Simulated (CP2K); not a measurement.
## Core excitations of phosphorus pentafluoride

Where do the core excitations of phosphorus pentafluoride lie (F K edge), and which settings decide that?

Method: linear-response TDDFT with core-valence separation, all-electron GAPW, in CP2K 2026.2.

## 1. Set-up

Bond lengths: F1–P2 1.580 Å, P2–F3 1.580 Å, P2–F4 1.580 Å, P2–F5 1.580 Å, P2–F6 1.580 Å. Angles: F1–P2–F3 180.0°, F1–P2–F4 90.0°, F1–P2–F5 90.0°, F1–P2–F6 90.0°, F3–P2–F4 90.0°, F3–P2–F5 90.0°, F3–P2–F6 90.0°, F4–P2–F5 120.0°, F4–P2–F6 120.0°, F5–P2–F6 120.0°.

## 2. Relaxing the start structure

The start structure is a rough guess, built from the bonding pattern.

Contents of run.inp:

```
&GLOBAL
  PROJECT mol
  RUN_TYPE GEO_OPT
  PRINT_LEVEL LOW
  PREFERRED_DIAG_LIBRARY SCALAPACK
&END GLOBAL
&MOTION
  &GEO_OPT
    OPTIMIZER BFGS
    MAX_ITER 60
    MAX_FORCE 6.0E-4
    MAX_DR 6.0E-3
    RMS_DR 3.0E-3
  &END GEO_OPT
&END MOTION
&FORCE_EVAL
  &DFT
    BASIS_SET_FILE_NAME BASIS_MOLOPT_UZH
    POTENTIAL_FILE_NAME POTENTIAL_UZH
    CHARGE 0
    &MGRID
      CUTOFF 320
      REL_CUTOFF 40
    &END MGRID
    &SCF
      EPS_SCF 1.0E-6
      MAX_SCF 60
    &END SCF
    &XC
      &XC_FUNCTIONAL PBE
      &END XC_FUNCTIONAL
    &END XC
  &END DFT
  &SUBSYS
    &CELL
      ABC 11 11 11
      PERIODIC XYZ
    &END CELL
    &TOPOLOGY
      &CENTER_COORDINATES
      &END CENTER_COORDINATES
    &END TOPOLOGY
    &COORD
      F     0.000000    0.000000    1.580000
      P     0.000000    0.000000    0.000000
      F     0.000000    0.000000   -1.580000
      F     1.580000    0.000000    0.000000
      F    -0.790000    1.368300    0.000000
      F    -0.790000   -1.368300    0.000000
    &END COORD
    &KIND F
      BASIS_SET TZV2P-MOLOPT-PBE-GTH-q7
      POTENTIAL GTH-PBE-q7
    &END KIND
    &KIND P
      BASIS_SET TZV2P-MOLOPT-PBE-GTH-q5
      POTENTIAL GTH-PBE-q5
    &END KIND
  &END SUBSYS
&END FORCE_EVAL
```

The run is started by

```sh
> OMP_NUM_THREADS=2 cp2k.psmp -i run.inp -o run.out
```

Numbers of over 12 decimals in the logs are rounded to 6 here.

The program printed:

```text
 [... set-up and first SCF ...]
    13 DIIS/Diag.  0.57E-06    0.6     0.00000020      -127.9751931669 -2.50E-11
  *** SCF run converged in    13 steps ***
  Electronic density on regular grids:        -39.9999894262        0.0000105738
  Core density on regular grids:               39.9999999989       -0.0000000011
  Total charge density on r-space grids:        0.0000105727
  Total charge density g-space grids:           0.0000105727
  Overlap energy of the core charge distribution:               3.09984e-08
[...]
Total charge density on r-space grids:        0.0000106778
  Total charge density g-space grids:           0.0000106778
  Overlap energy of the core charge distribution:               3.36874e-08
  Self energy of the core charge distribution:               -338.162425
  Core Hamiltonian energy:                                     94.633586
  Hartree energy:                                             140.766293
  Exchange-correlation energy:                                -25.213088
  Total energy:                                              -127.975634
 ENERGY| Total FORCE_EVAL ( QS ) energy [hartree]           -127.975634
```

It took 45 s on 2 threads of Arm Neoverse V2, shared host; peak memory 0.75 GiB; 74 s of CPU time.

The optimisation converged. Bond lengths (Å): F1–P2 1.588, P2–F3 1.588, P2–F4 1.571, P2–F5 1.571, P2–F6 1.571.

## 3. F K edge, PBEh(45%), aug-cc-pVDZ

One atom of each bonding pattern is excited: F1 (bonded to P), counted 2 times and F4 (bonded to P), counted 3 times.

Contents of run.inp:

```
&GLOBAL
  PROJECT mol
  RUN_TYPE ENERGY
  PRINT_LEVEL LOW
  PREFERRED_DIAG_LIBRARY SCALAPACK
&END GLOBAL
&FORCE_EVAL
  &DFT
    BASIS_SET_FILE_NAME EMSL_BASIS_SETS
    POTENTIAL_FILE_NAME POTENTIAL
    AUTO_BASIS RI_XAS MEDIUM
    CHARGE 0
    &MGRID
      CUTOFF 300
      REL_CUTOFF 50
      NGRIDS 5
    &END MGRID
    &QS
      METHOD GAPW
    &END QS
    &POISSON
      PERIODIC NONE
      PSOLVER WAVELET
    &END POISSON
    &SCF
      SCF_GUESS ATOMIC
      EPS_SCF 1.0E-07
      MAX_SCF 60
    &END SCF
    &XC
      &XC_FUNCTIONAL
        &HYB_GGA_XC_PBEH
          _BETA 0.45
        &END HYB_GGA_XC_PBEH
      &END XC_FUNCTIONAL
      &HF
        FRACTION 0.45
        &MEMORY
          MAX_MEMORY 3000
        &END MEMORY
      &END HF
    &END XC
    &XAS_TDP
      &DONOR_STATES
        DEFINE_EXCITED BY_INDEX
        ATOM_LIST 1 4
        STATE_TYPES 1s 1s
        N_SEARCH 10
        LOCALIZE
      &END DONOR_STATES
      TAMM_DANCOFF T
      N_EXCITED 30
      GRID F 150 200
      &KERNEL
        RI_REGION 3
        &XC_FUNCTIONAL
          &HYB_GGA_XC_PBEH
            _BETA 0.45
          &END HYB_GGA_XC_PBEH
        &END XC_FUNCTIONAL
        &EXACT_EXCHANGE
          FRACTION 0.45
        &END EXACT_EXCHANGE
      &END KERNEL
    &END XAS_TDP
    &LOCALIZE
    &END LOCALIZE
  &END DFT
  &SUBSYS
    &CELL
      ABC 12 12 12
      PERIODIC NONE
    &END CELL
    &TOPOLOGY
      &CENTER_COORDINATES
      &END CENTER_COORDINATES
    &END TOPOLOGY
    &COORD
      F     0.009796   -0.000000    1.587762
      P    -0.000062    0.000000    0.000000
      F     0.009797    0.000000   -1.587762
      F     1.570495   -0.000000   -0.000000
      F    -0.795013    1.354903   -0.000000
      F    -0.795013   -1.354903   -0.000000
    &END COORD
    &KIND F
      BASIS_SET aug-cc-pVDZ
      POTENTIAL ALL
    &END KIND
    &KIND P
      BASIS_SET aug-cc-pVDZ
      POTENTIAL ALL
    &END KIND
  &END SUBSYS
&END FORCE_EVAL
```

The program printed:

```text
[banner, memory and clock lines left out]
 [... set-up lines ...]
 [... banner ...]
 TOTAL NUMBERS AND MAXIMUM NUMBERS
  Total number of            - Atomic kinds:                                   2
                             - Atoms:                                          6
                             - Shell sets:                                    48
                             - Shells:                                        56
                             - Primitive Cartesian functions:                109
                             - Cartesian basis functions:                    154
                             - Spherical basis functions:                    142
  Maximum angular momentum of the orbital basis functions:                     2
 SCF PARAMETERS         Density guess:                                    ATOMIC
                        max_scf:                                              60
                        max_scf_history:                                       0
                        max_diis:                                              4
                        eps_scf:                                        1.00E-07
                        eps_scf_history:                                0.00E+00
                        eps_diis:                                       1.00E-01
                        eps_eigval:                                     1.00E-05
                        level_shift [a.u.]:                             0.000000
                        Mixing method:                           DIRECT_P_MIXING
                        No outer SCF
 Extrapolation method: initial_guess
 Number of electrons:                                                         60
 Number of occupied orbitals:                                                 30
 Number of molecular orbitals:                                                30
 Number of orbital functions:                                                142
 Number of independent orbital functions:                                    142
 SCF WAVEFUNCTION OPTIMIZATION
  Step     Update method      Time    Convergence         Total energy    Change
     1 P_Mix/Diag. 0.40E+00    6.4     0.59462343      -841.2309203023 -8.41E+02
     2 P_Mix/Diag. 0.40E+00    1.5     0.34607587      -840.7284249657  5.02E-01
     3 P_Mix/Diag. 0.40E+00    1.5     0.21582080      -840.4757151116  2.53E-01
     4 P_Mix/Diag. 0.40E+00    1.5     0.13834153      -840.3465636907  1.29E-01
     5 P_Mix/Diag. 0.40E+00    1.5     0.08926232      -840.2776140293  6.89E-02
     6 DIIS/Diag.  0.32E-02    1.5     0.06509101      -840.2394312919  3.82E-02
     7 DIIS/Diag.  0.42E-03    1.4     0.00046120      -840.1869133917  5.25E-02
     8 DIIS/Diag.  0.21E-03    1.4     0.00021056      -840.1869138969 -5.05E-07
     9 DIIS/Diag.  0.18E-03    1.5     0.00015096      -840.1869139236 -2.68E-08
    10 DIIS/Diag.  0.19E-04    1.5     0.00001060      -840.1869139692 -4.55E-08
    11 DIIS/Diag.  0.89E-05    1.5     0.00000251      -840.1869139697 -5.48E-10
    12 DIIS/Diag.  0.10E-05    1.5     0.00000028      -840.1869139698 -5.42E-11
    13 DIIS/Diag.  0.24E-06    1.5     0.00000011      -840.1869139698 -1.71E-12
    14 DIIS/Diag.  0.21E-06    1.5     0.00000006      -840.1869139698 -7.96E-13
  *** SCF run converged in    14 steps ***
  Electronic density on regular grids:        -38.0518009736       21.9481990264
  Core density on regular grids:               60.0000000000        0.0000000000
  Hard and soft densities (Lebedev):         -112.8888725093      -90.9406816978
  Total Rho_soft + Rho1_hard - Rho1_soft      -59.9999917851
  Total charge density (r-space):               0.0000082149
  Total Rho_soft + Rho0_soft (g-space):         0.0000075776
  Overlap energy of the core charge distribution:               1.47599e-07
  Self energy of the core charge distribution:               -670.424688
  Core Hamiltonian energy:                                   -216.940426
  Hartree energy:                                              85.736098
  Exchange-correlation energy:                                -12.997003
  Hartree-Fock Exchange energy:                               -32.907219
  GAPW| Exc from hard and soft atomic rho1:                   -29.313825
  GAPW| local Eh = 1 center integrals:                         36.660151
  Total energy:                                              -840.186914
  !===========================================================================!
  !                              XAS TDP                                      !
  !    Starting TDDFPT driven X-rays absorption spectroscopy calculations     !
  !===========================================================================!
  # Create and initialize the XAS_TDP environment
 LOCALIZE| The spread relative to a set of orbitals is computed
 LOCALIZE| Orbitals to be localized: Those with index between          1 and       10
 LOCALIZE| Spread defined by the Berry phase operator
 LOCALIZE| Optimal unitary transformation generated by Jacobi algorithm
  XAS_TDP| Reference calculation: Restricted Closed-Shell Kohn-Sham
  XAS_TDP| Tamm-Dancoff Approximation (TDA): On
  XAS_TDP| Transition Dipole Representation: VELOCITY
  XAS_TDP| EPS_PGF_XAS: 1.0E-05 (= EPS_PGF_ORB)
  XAS_TDP| EPS_FILTER: 1.0E-10
  XAS_TDP| Radial Grid(s) Info: Kind,  na,  nr
                                   F, 150, 200
  XAS_TDP| RI Region's Radius:  3.00 Ang
  XAS_TDP| XC Kernel Functional(s) used for the kernel:
 [... set-up lines ...]
  XAS_TDP| Exact Exchange Kernel: Yes
  EXACT_EXCHANGE| Scale: 0.450
  EXACT_EXCHANGE| Potential : Coulomb
  EXACT_EXCHANGE| EPS_SCREENING: 1.0E-08
  XAS_TDP| Overlap matrix occupation:  1.00
  # Localizing core orbitals for better identification
    Spread Functional     sum_in -w_i ln(|z_in|^2)    sum_in w_i(1-|z_in|^2)
                          sum_in w_i(1-|z_in|^2)/n
    Initial Spread (Berry) :                36.3725136121       26.6662709039
                                             2.6666270904
    Localization by iterative Jacobi rotation
    Localization  for spin   1 converged in   1637 iterations
    Spread Functional     sum_in -w_i ln(|z_in|^2)    sum_in w_i(1-|z_in|^2)
                          sum_in w_i(1-|z_in|^2)/n
    Total Spread (Berry) :                   1.1744170100        1.1713890886
                                             0.1171389089
  # Diagonalize localized MOs wrt the KS matrix in the subspace of each excited
    atom for better donor state identification.
  # Assign the relevant subset of the   10  lowest energy MOs to excited atoms
                    Associated    Associated        Distance to   MO spread (Ang^2)
  Spin  MO index    atom index     atom kind    MO center (Ang)   -w_i ln(|z_ij|^2)
     1         4             4             F          7.558E-05           1.171E-02
     1         5             1             F          7.352E-05           1.170E-02
  # Integrating the xc kernel on the atomic grids ...
      Excited atom, natoms in RI_REGION:
                 1                    5
                 4                    6
  # Computing the RI 3-center Coulomb integrals ...
  # Computing the RI 3-center Exchange integrals for batch    1(/   1) of 2 atoms of kind: F
  # Start of calculations for donor state of type 1s for atom   1 of kind F
    The following localized MO(s) have been associated with the donor state(s)
    based on the overlap with the components of a minimal STO basis:
                                             Spin   MO index     overlap(sum)
                                                1          5          0.99848
    The next best overlap for spin 1 is 0.00000 for MO with index    1
    Mulliken population analysis retricted to the associated MO(s) yields:
                                                  Spin  MO index     charge
                                                     1         5      0.999
    Calculations done:
    First singlet XAS excitation energy (eV):                682.781735
  # Start of calculations for donor state of type 1s for atom   4 of kind F
    The following localized MO(s) have been associated with the donor state(s)
    based on the overlap with the components of a minimal STO basis:
                                             Spin   MO index     overlap(sum)
                                                1          4          0.99837
    The next best overlap for spin 1 is 0.00000 for MO with index    1
    Mulliken population analysis retricted to the associated MO(s) yields:
                                                  Spin  MO index     charge
                                                     1         4      0.999
    Calculations done:
    First singlet XAS excitation energy (eV):                683.035163
  !===========================================================================!
  !     End of TDDFPT driven X-rays absorption spectroscopy calculations      !
  !===========================================================================!
 ENERGY| Total FORCE_EVAL ( QS ) energy [hartree]           -840.186914
```

It took 34 s on 2 threads; peak memory 1.4 GiB; 58 s of CPU time.

142 basis functions. The leading line of an atom is its first one with 35 % of the strongest within 2.5 eV of its lowest line over the strength cut. The first lines with a strength over 0.0015, states within 0.01 eV together:

```csv
atom,energy (eV),states,"strength, one atom"
"F1 (bonded to P), 2 alike",682.78,1,0.0199
,685.56,1,0.0081
,685.64,1,0.0078
,685.71,1,0.0079
,686.69,1,0.0019
,689.12,2,0.0116
,689.79,1,0.0070
"F4 (bonded to P), 3 alike",683.03,1,0.0273
,685.45,1,0.0199
,686.55,1,0.0088
,687.40,1,0.0036
,689.84,1,0.0036
,690.13,1,0.0060
,691.25,1,0.0044
```

On this uncorrected scale the thresholds (GW2X ionisation energy less its shift, from the run below) lie at F1 686.9 and F4 687.9 eV; lines above them are discretised continuum.

Broadened with Gaussians of full width 0.5 eV, alike atoms added (oscillator strength per eV; rows of zeros left out):

```
E (eV)    sum     F1     F4
682.25  0.004  0.003  0.000
682.50  0.038  0.031  0.007
682.75  0.136  0.073  0.063
683.00  0.195  0.044  0.151
683.25  0.099  0.007  0.092
683.50  0.015  0.000  0.014
683.75  0.001  0.000  0.001
684.75  0.001  0.000  0.001
685.00  0.014  0.001  0.013
685.25  0.092  0.019  0.073
685.50  0.179  0.071  0.108
685.75  0.115  0.075  0.041
686.00  0.028  0.023  0.006
686.25  0.021  0.003  0.018
686.50  0.053  0.005  0.048
686.75  0.042  0.008  0.034
687.00  0.021  0.006  0.014
687.25  0.025  0.005  0.020
687.50  0.021  0.001  0.020
687.75  0.008  0.000  0.008
688.00  0.002  0.000  0.002
688.25  0.001  0.000  0.001
688.50  0.004  0.002  0.002
688.75  0.014  0.013  0.002
689.00  0.039  0.038  0.001
689.25  0.039  0.038  0.001
689.50  0.031  0.020  0.011
689.75  0.059  0.026  0.033
690.00  0.062  0.016  0.046
690.25  0.035  0.003  0.032
690.50  0.008  0.000  0.008
690.75  0.002  0.000  0.002
691.00  0.016  0.003  0.013
691.25  0.048  0.023  0.025
691.50  0.065  0.052  0.013
691.75  0.049  0.047  0.002
692.00  0.021  0.016  0.005
692.25  0.025  0.004  0.021
692.50  0.038  0.006  0.032
692.75  0.028  0.004  0.024
693.00  0.013  0.001  0.013
693.25  0.007  0.000  0.007
693.50  0.002  0.000  0.002
693.75  0.003  0.001  0.002
694.00  0.014  0.010  0.004
694.25  0.030  0.028  0.002
694.50  0.021  0.019  0.002
694.75  0.005  0.003  0.001
695.00  0.004  0.000  0.004
695.25  0.021  0.001  0.020
695.50  0.035  0.002  0.033
695.75  0.021  0.001  0.019
696.00  0.007  0.000  0.006
696.25  0.001  0.000  0.001
696.50  0.002  0.001  0.001
```

## 4. GW2X correction, F K edge

Changed: GW2X switched on. The orbitals of the earlier run with this functional and basis are copied in, so most of the SCF is skipped.

Edit run.inp of step 3 so:

```diff
@@ -25,3 +25,3 @@
     &SCF
-      SCF_GUESS ATOMIC
+      SCF_GUESS RESTART
       EPS_SCF 1.0E-07
@@ -64,2 +64,4 @@
       &END KERNEL
+      &GW2X
+      &END GW2X
     &END XAS_TDP
```

The program printed:

```text
 [... SCF ...]
 Total energy:                                              -840.186914
 [...]
  # Start of calculations for donor state of type 1s for atom   1 of kind F
    The following localized MO(s) have been associated with the donor state(s)
    based on the overlap with the components of a minimal STO basis:
                                             Spin   MO index     overlap(sum)
                                                1          5          0.99848
    The next best overlap for spin 1 is 0.00000 for MO with index    1
    Mulliken population analysis retricted to the associated MO(s) yields:
                                                  Spin  MO index     charge
                                                     1         5      0.999
    - GW2X correction for donor MO with spin  1 and MO index    5:
                             iteration                convergence (eV)
                                     1                       19.646986
                                     2                        4.055562
                                     3                        0.068106
                                     4                        0.000017
      Final GW2X shift for this donor MO (eV):   6.524551
    Calculations done:
    First singlet XAS excitation energy (eV):                689.306292
    Ionization potentials for XPS (GW2X):                    693.397942
  # Start of calculations for donor state of type 1s for atom   4 of kind F
    The following localized MO(s) have been associated with the donor state(s)
    based on the overlap with the components of a minimal STO basis:
                                             Spin   MO index     overlap(sum)
                                                1          4          0.99837
    The next best overlap for spin 1 is 0.00000 for MO with index    1
    Mulliken population analysis retricted to the associated MO(s) yields:
                                                  Spin  MO index     charge
                                                     1         4      0.999
    - GW2X correction for donor MO with spin  1 and MO index    4:
                             iteration                convergence (eV)
                                     1                       19.597255
                                     2                        4.162752
                                     3                        0.073289
                                     4                        0.000020
      Final GW2X shift for this donor MO (eV):   6.462514
    Calculations done:
    First singlet XAS excitation energy (eV):                689.497674
    Ionization potentials for XPS (GW2X):                    694.331118
  !===========================================================================!
  !     End of TDDFPT driven X-rays absorption spectroscopy calculations      !
  !===========================================================================!
 ENERGY| Total FORCE_EVAL ( QS ) energy [hartree]           -838.096020
```

It took 16 s on 2 threads; peak memory 1.4 GiB.

The closing ENERGY line (-838.096 Ha) differs from the SCF total energy (-840.187 Ha); it is printed after the GW2X step and isn't used here.

Against PBEh(45%) in aug-cc-pVDZ, the leading lines move by +6.53 eV (F1, to 689.31) and +6.47 eV (F4, to 689.50).

```
atom  GW2X shift (eV)  core ionisation energy (eV)  leading line (eV)  term value (eV)
  F1             6.52                       693.40             689.31             4.09
  F4             6.46                       694.33             689.50             4.83
```

[end of part 1 of 2]

[Banner, clock and machine lines of the logs are left out without a mark of their own.]

[Logs are printed without paths, hosts, clocks, repeated set-up lines and the standing remarks that a program may print on its own settings, such as how far it seeks lower states.]

[Hosts, paths, dates, database ids (printed as entryN), source tags and the programs' standing remarks are cut or masked in the printed files.]
